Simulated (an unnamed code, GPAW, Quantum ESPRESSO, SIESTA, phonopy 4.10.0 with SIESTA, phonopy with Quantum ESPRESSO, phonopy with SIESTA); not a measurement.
# Ba3Nb (Pm-3m): modes at Γ in several programs, part 2 of 2

Aim: the zone-centre modes of Ba3Nb (Pm-3m) from the forces on displaced atoms, in more than one program.

Quantum ESPRESSO 7.5; DFT LDA, scalar-relativistic, plane waves, JTH PAW pseudopotentials (first level; the others are named where they enter).

So far. Step 2 (A first look): No gap opens on this mesh, so smearing is kept; the start stands at -4.3 GPa. Step 5 (Force constants by phonopy, Quantum ESPRESSO LDA (own …): The lowest optical mode at Γ lies at 45 cm⁻¹.

The structure was built from a prototype and need not be the compound's stable phase.

## Step 7: Displaced cells, SIESTA LDA DZP

Strictly confined atomic orbitals (DZP) keep the basis small; forces then carry an error of the basis and a ripple from the real-space grid.

This step: DFT LDA, numerical atomic orbitals (DZP), PseudoDojo norm-conserving pseudopotentials converted to PSML (SIESTA 5.4.2).

forces.py

```python
import os
import numpy as np
from ase.io import read, write
from ase.units import Rydberg
from ase.calculators.siesta import Siesta
from ase.calculators.siesta.parameters import Species
from glob import glob

def calculator(label):
    return Siesta(label='siesta', directory=label, command='mpirun -n 4 siesta < PREFIX.fdf > PREFIX.out', xc='PW92', basis_set='DZP',
                  energy_shift=0.002 * Rydberg, mesh_cutoff=800 * Rydberg, spin='non-polarized', pseudo_path=os.path.abspath('pseudo'), symlink_pseudos=True,
                  species=[Species(symbol=e, basis_set='DZP', pseudopotential=e + '.psml') for e in ['Nb', 'Ba']],
                  fdf_arguments={'kgrid.MonkhorstPack': ['8 0 0 0.0', '0 8 0 0.0', '0 0 8 0.0'], 'SCF.DM.Tolerance': 1e-6, 'MaxSCFIterations': 200, 'SCF.MustConverge': True,
                                 'ElectronicTemperature': '0.1 eV', 'SCF.Mixer.Weight': 0.2, 'SCF.Mixer.History': 8, 'Diag.ParallelOverK': True,
                                 'Grid.CellSampling': ['0.5 0.5 0.0', '0.5 0.0 0.5', '0.0 0.5 0.5']})

forces = []
for name in sorted(glob('POSCAR-*')):
    atoms = read(name, format='vasp')
    atoms.calc = calculator(name.replace('POSCAR', 'disp'))
    forces.append(atoms.get_forces())
    print(name, 'energy', round(atoms.get_potential_energy(), 6), 'eV  largest force', round(float(abs(forces[-1]).max()), 5), 'eV/A', flush=True)
np.save('forces.npy', np.array(forces))
```

POSCAR

```
Nb Ba
 1.0000000000000000
     5.2087394999999983    0.0000000000000000    0.0000000000000000
     0.0000000000000000    5.2087394999999983    0.0000000000000000
     0.0000000000000000    0.0000000000000000    5.2087394999999983
 Nb  Ba 
   1   3
Direct
  0.0000000000000000  0.0000000000000000  0.0000000000000000
  0.0000000000000000  0.5000000000000000  0.5000000000000000
  0.5000000000000000  0.0000000000000000  0.5000000000000000
  0.5000000000000000  0.5000000000000000  0.0000000000000000
```

displace.py

```python
import phonopy
from phonopy.interface.calculator import read_crystal_structure, write_supercells_with_displacements

cell, info = read_crystal_structure('POSCAR', interface_mode='vasp')
ph = phonopy.Phonopy(cell, supercell_matrix=[1, 1, 1], primitive_matrix='P')
ph.generate_displacements(distance=0.02)
write_supercells_with_displacements('vasp', ph.supercell, ph.supercells_with_displacements)
ph.save('phonopy_disp.yaml')
print(len(ph.supercells_with_displacements), 'displaced supercells of', len(ph.supercell), 'atoms')
```

Command:

```
> python displace.py
> python forces.py
```

What it wrote:

```text
POSCAR-001 energy -3982.534947 eV  largest force 0.1142 eV/A
POSCAR-002 energy -3982.534623 eV  largest force 0.13407 eV/A
```

Numbers from this step:

- net force left over, by displaced cell: 3.00e-5, 2.00e-5 eV/Å

The largest force components lie between 0.11 and 0.13 eV/Å.

## Step 8: Force constants by phonopy, SIESTA LDA DZP

phonons.py

```python
import numpy as np
import phonopy

ph = phonopy.load('phonopy_disp.yaml', produce_fc=False, is_nac=False)
f = np.load('forces.npy')
ph.forces = f - f.mean(axis=1, keepdims=True)
ph.produce_force_constants()
ph.symmetrize_force_constants()
ph.run_qpoints([[0, 0, 0]])
print('THz', np.round(ph.qpoints.frequencies[0], 3))
ph.set_irreps([0, 0, 0], degeneracy_tolerance=0.05)
ph.show_irreps()
```

Command:

```
> python phonons.py
```

What it wrote:

```text
THz [-0.    -0.     0.     2.494  2.494  2.494  3.948  3.948  3.948  5.468
  5.468  5.468]

-------------------------------
  Irreducible representations
-------------------------------
q-point: [0. 0. 0.]
Point group: m-3m
Point group at q-point: m-3m

Original rotation matrices:

     1         2         3         4         5         6
 --------  --------  --------  --------  --------  --------
  1  0  0  -1  0  0   0 -1  0   0  1  0  -1  0  0   1  0  0
  0  1  0   0 -1  0   1  0  0  -1  0  0   0 -1  0   0  1  0
  0  0  1   0  0 -1   0  0  1   0  0 -1   0  0  1   0  0 -1

     7         8         9        10        11        12
 --------  --------  --------  --------  --------  --------
  0  1  0   0 -1  0   1  0  0  -1  0  0   0 -1  0   0  1  0
 -1  0  0   1  0  0   0 -1  0   0  1  0  -1  0  0   1  0  0
  0  0  1   0  0 -1   0  0 -1   0  0  1   0  0 -1   0  0  1

    13        14        15        16        17        18
 --------  --------  --------  --------  --------  --------
 -1  0  0   1  0  0   0  1  0   0 -1  0   0  0  1   0  0 -1
  0  1  0   0 -1  0   1  0  0  -1  0  0   1  0  0  -1  0  0
  0  0 -1   0  0  1   0  0 -1   0  0  1   0  1  0   0 -1  0

    19        20        21        22        23        24
 --------  --------  --------  --------  --------  --------
  0  0  1   0  0 -1   0  0  1   0  0 -1   0  0  1   0  0 -1
  0 -1  0   0  1  0  -1  0  0   1  0  0   0  1  0   0 -1  0
  1  0  0  -1  0  0   0 -1  0   0  1  0  -1  0  0   1  0  0

    25        26        27        28        29        30
 --------  --------  --------  --------  --------  --------
  0  0 -1   0  0  1   0  0 -1   0  0  1   0  0 -1   0  0  1
  1  0  0  -1  0  0   0 -1  0   0  1  0  -1  0  0   1  0  0
  0 -1  0   0  1  0  -1  0  0   1  0  0   0  1  0   0 -1  0

    31        32        33        34        35        36
 --------  --------  --------  --------  --------  --------
  0  0 -1   0  0  1   0  1  0   0 -1  0   1  0  0  -1  0  0
[...]
37        38        39        40        41        42
 --------  --------  --------  --------  --------  --------
[...]
43        44        45        46        47        48
 --------  --------  --------  --------  --------  --------
[...]
Transformation matrix:

 1.000  0.000  0.000
 0.000  1.000  0.000
 0.000  0.000  1.000

Rotation matrices after transformation matrix:

     E         i        C4        S4       C4^2       sgh
 --------  --------  --------  --------  --------  --------
[...]
C4        S4       C4^2       sgh       C2        sgd
 --------  --------  --------  --------  --------  --------
[...]
C4^2       sgh       C2        sgd       C3        S6
 --------  --------  --------  --------  --------  --------
[...]
C2        sgd       C3        S6        C4        S4
 --------  --------  --------  --------  --------  --------
[...]
C3        S6        C2        sgd       C3        S6
 --------  --------  --------  --------  --------  --------
[...]
C4        S4        C3        S6        C4        S4
 --------  --------  --------  --------  --------  --------
[...]
0  1  0   0 -1  0   0  0  1   0  0 -1   0  0  1   0  0 -1
  1  0  0  -1  0  0   1  0  0  -1  0  0   0 -1  0   0  1  0

    C3        S6        C2        sgd       C3        S6
 --------  --------  --------  --------  --------  --------
  0 -1  0   0  1  0  -1  0  0   1  0  0   0 -1  0   0  1  0
  0  0  1   0  0 -1   0  0  1   0  0 -1   0  0 -1   0  0  1
 -1  0  0   1  0  0   0  1  0   0 -1  0   1  0  0  -1  0  0

    C2        sgd       C3        S6        C4        S4
 --------  --------  --------  --------  --------  --------
 -1  0  0   1  0  0   0  1  0   0 -1  0   1  0  0  -1  0  0
  0  0 -1   0  0  1   0  0 -1   0  0  1   0  0 -1   0  0  1
  0 -1  0   0  1  0  -1  0  0   1  0  0   0  1  0   0 -1  0

Character table:

  1 (  -0.000): T1u
    ( 3,   0.0) ( 3, 180.0) ( 1,   0.0) ( 1, 180.0) ( 1, 180.0) ( 1,   0.0)
    ( 1,   0.0) ( 1, 180.0) ( 1, 180.0) ( 1,   0.0) ( 1, 180.0) ( 1,   0.0)
    ( 1, 180.0) ( 1,   0.0) ( 1, 180.0) ( 1,   0.0) ( 0,   0.0) ( 0,   0.0)
    ( 1, 180.0) ( 1,   0.0) ( 0,   0.0) ( 0,   0.0) ( 1,   0.0) ( 1, 180.0)
    ( 0,   0.0) ( 0,   0.0) ( 1, 180.0) ( 1,   0.0) ( 0,   0.0) ( 0,   0.0)
    ( 1,   0.0) ( 1, 180.0) ( 0,   0.0) ( 0,   0.0) ( 1,   0.0) ( 1, 180.0)
    ( 0,   0.0) ( 0,   0.0) ( 1, 180.0) ( 1,   0.0) ( 0,   0.0) ( 0,   0.0)
    ( 1, 180.0) ( 1,   0.0) ( 0,   0.0) ( 0,   0.0) ( 1,   0.0) ( 1, 180.0)

  4 (   2.494): T2u
    ( 3,   0.0) ( 3, 180.0) ( 1, 180.0) ( 1,   0.0) ( 1, 180.0) ( 1,   0.0)
    ( 1, 180.0) ( 1,   0.0) ( 1, 180.0) ( 1,   0.0) ( 1,   0.0) ( 1, 180.0)
    ( 1, 180.0) ( 1,   0.0) ( 1,   0.0) ( 1, 180.0) ( 0,   0.0) ( 0,   0.0)
    ( 1,   0.0) ( 1, 180.0) ( 0,   0.0) ( 0,   0.0) ( 1, 180.0) ( 1,   0.0)
    ( 0,   0.0) ( 0,   0.0) ( 1,   0.0) ( 1, 180.0) ( 0,   0.0) ( 0,   0.0)
    ( 1, 180.0) ( 1,   0.0) ( 0,   0.0) ( 0,   0.0) ( 1, 180.0) ( 1,   0.0)
    ( 0,   0.0) ( 0,   0.0) ( 1,   0.0) ( 1, 180.0) ( 0,   0.0) ( 0,   0.0)
    ( 1,   0.0) ( 1, 180.0) ( 0,   0.0) ( 0,   0.0) ( 1, 180.0) ( 1,   0.0)

  7 (   3.948): T1u
[...]
10 (   5.468): T1u
    ( 3,   0.0) ( 3, 180.0) ( 1,   0.0) ( 1, 180.0) ( 1, 180.0) ( 1,   0.0)
    ( 1,   0.0) ( 1, 180.0) ( 1, 180.0) ( 1,   0.0) ( 1, 180.0) ( 1,   0.0)
    ( 1, 180.0) ( 1,   0.0) ( 1, 180.0) ( 1,   0.0) ( 0,   0.0) ( 0,   0.0)
    ( 1, 180.0) ( 1,   0.0) ( 0,   0.0) ( 0,   0.0) ( 1,   0.0) ( 1, 180.0)
    ( 0,   0.0) ( 0,   0.0) ( 1, 180.0) ( 1,   0.0) ( 0,   0.0) ( 0,   0.0)
    ( 1,   0.0) ( 1, 180.0) ( 0,   0.0) ( 0,   0.0) ( 1,   0.0) ( 1, 180.0)
    ( 0,   0.0) ( 0,   0.0) ( 1, 180.0) ( 1,   0.0) ( 0,   0.0) ( 0,   0.0)
    ( 1, 180.0) ( 1,   0.0) ( 0,   0.0) ( 0,   0.0) ( 1,   0.0) ( 1, 180.0)
```

Numbers from this step:

| Property | Result |
| --- | --- |
| highest optical zone-centre mode (no LO-TO term) | 182.4 cm⁻¹ |
| lowest optical zone-centre mode | 83.2 cm⁻¹ |

No LO-TO term; unit eigenvectors of the mass-weighted matrix. Modes at Γ, with each element's share of the kinetic energy:

```
mode  frequency (cm⁻¹)  symmetry  Nb %  Ba %
   1               0.0       T1u    18    82
   2               0.0       T1u    18    82
   3               0.0       T1u    18    82
   4              83.2       T2u     0   100
   5              83.2       T2u     0   100
   6              83.2       T2u     0   100
   7             131.7       T1u    65    35
   8             131.7       T1u    65    35
   9             131.7       T1u    65    35
  10             182.4       T1u    16    84
  11             182.4       T1u    16    84
  12             182.4       T1u    16    84
```

The highest optical mode goes from 91 cm⁻¹ in the first level to 182 cm⁻¹ in the same cell.

## Step 9: The two compared: Quantum ESPRESSO LDA JTH PAW 40 (own cell) and SIESTA LDA DZP

Both runs label their modes, so like is set beside like.

Worked out from the results:

```yaml
root_mean_square_difference: 63.7 cm⁻¹
largest_difference: 91.13 cm⁻¹
```

Optical modes, paired by symmetry label. Frequencies side by side, by row:

```
q (reciprocal lattice)  mode  Quantum ESPRESSO LDA JTH PAW 40 (own cell) (cm⁻¹)  SIESTA LDA DZP (cm⁻¹)
                 0 0 0     4                                               44.6                   83.2
                 0 0 0     5                                               44.6                   83.2
                 0 0 0     6                                               44.6                   83.2
                 0 0 0     7                                              82.91                  131.7
                 0 0 0     8                                              82.91                  131.7
                 0 0 0     9                                              82.91                  131.7
                 0 0 0    10                                              91.25                  182.4
                 0 0 0    11                                              91.25                  182.4
                 0 0 0    12                                              91.25                  182.4
```

The largest difference on the solved modes is 91.1 cm⁻¹, 100 % of the first level's highest frequency, on a mode that goes from 91 to 182 cm⁻¹. With one functional a miss of this size is no scatter between programs: it points to the atomic-orbital basis or the pseudopotentials of the second run.

## Step 10: Displaced cells, GPAW LDA dzp

Atomic orbitals (dzp) on a grid make a smaller and less complete basis than plane waves.

This step: DFT LDA, scalar-relativistic, numerical atomic orbitals (dzp), GPAW PAW setups (GPAW 26.7.0).

forces.py

```python
import os
import numpy as np
from ase.io import read, write
from gpaw import GPAW, FermiDirac
from glob import glob
from ase.parallel import parprint, world

def calculator(label):
    return GPAW(mode='lcao', basis='dzp', h=0.14, xc='LDA', kpts={'size': (8, 8, 8), 'gamma': True},
                occupations=FermiDirac(0.1), convergence={'density': 1e-7}, maxiter=200, txt=label + '.txt')

forces = []
for name in sorted(glob('POSCAR-*')):
    atoms = read(name, format='vasp')
    atoms.calc = calculator(name.replace('POSCAR', 'disp'))
    forces.append(atoms.get_forces())
    parprint(name, 'energy', round(atoms.get_potential_energy(), 6), 'eV  largest force', round(float(abs(forces[-1]).max()), 5), 'eV/A', flush=True)
if world.rank == 0:
    np.save('forces.npy', np.array(forces))
```

POSCAR is that of step 7.

displace.py is that of step 7.

Command:

```
> python displace.py
> mpirun -n 4 gpaw python forces.py
```

What it wrote:

```text

```

The run was cut off at its time limit.

The time allotted to this level ran out, so this level gives no phonons.

## Step 11: All levels side by side

Results are set side by side.

Optical modes at the zone centre, no LO-TO term. Levels:

```
                                     level  volume (Å³/atom)  highest (cm⁻¹)  median (cm⁻¹)  lowest optical (cm⁻¹)  imaginary modes
Quantum ESPRESSO LDA JTH PAW 40 (own cell)             35.33            91.2           82.9                   44.6                0
                            SIESTA LDA DZP             35.33           182.4          131.7                   83.2                0
```

The highest mode spans 91.2 to 182.4 cm⁻¹ over the rows.

## Step 12: Summary of results

```yaml
space_group_after_relaxation: Pm-3m
highest_and_lowest_optical_mode_quantum_espresso_lda_jth_paw_40_own_cell: 91 and 45 cm⁻¹
highest_and_lowest_optical_mode_siesta_lda_dzp: 182 and 83 cm⁻¹
highest_optical_zone_centre_mode_no_lo_to_term_first_level: 91.2 cm⁻¹
```

**Reading.** With Quantum ESPRESSO LDA the optical modes of Ba3Nb at the zone centre run from 45 to 91 cm⁻¹, so it is stable at Γ. In the first level's cell, SIESTA LDA DZP misses Quantum ESPRESSO LDA JTH PAW 40 by 70 % of its highest frequency (root mean square). No phonons were obtained from SIESTA LDA TZP and GPAW LDA dzp. No row of the table has an imaginary mode at the zone centre; other wavevectors were not solved. These are harmonic frequencies at zero temperature: anharmonic shifts and linewidths and thermal expansion are left out. Spin-orbit coupling is left out, which can matter for the heavy elements here. In a metal the frequencies hang on the k mesh and the smearing, most of all near Kohn anomalies. The runs are without spin polarisation, although the cell has an odd electron count or an open d or f shell, so a magnetic state was not tested. The unnamed code's run uses PAW files made for PBE under another functional. The structure is a hypothetical one, built on a prototype. The electrons are smeared by 0.1 eV in the forces, which acts like an electron temperature; in a metal or semimetal, modes can move by several per cent with it and with the k mesh.

[Host names and launcher messages were left out of these logs when they were recorded.]

[Logs are printed without paths, hosts, clocks, repeated set-up lines and the standing remarks that a program may print on its own settings, such as how far it seeks lower states.]

[Hosts, paths, dates, database ids (printed as entryN), source tags and the programs' standing remarks are cut or masked in the printed files.]
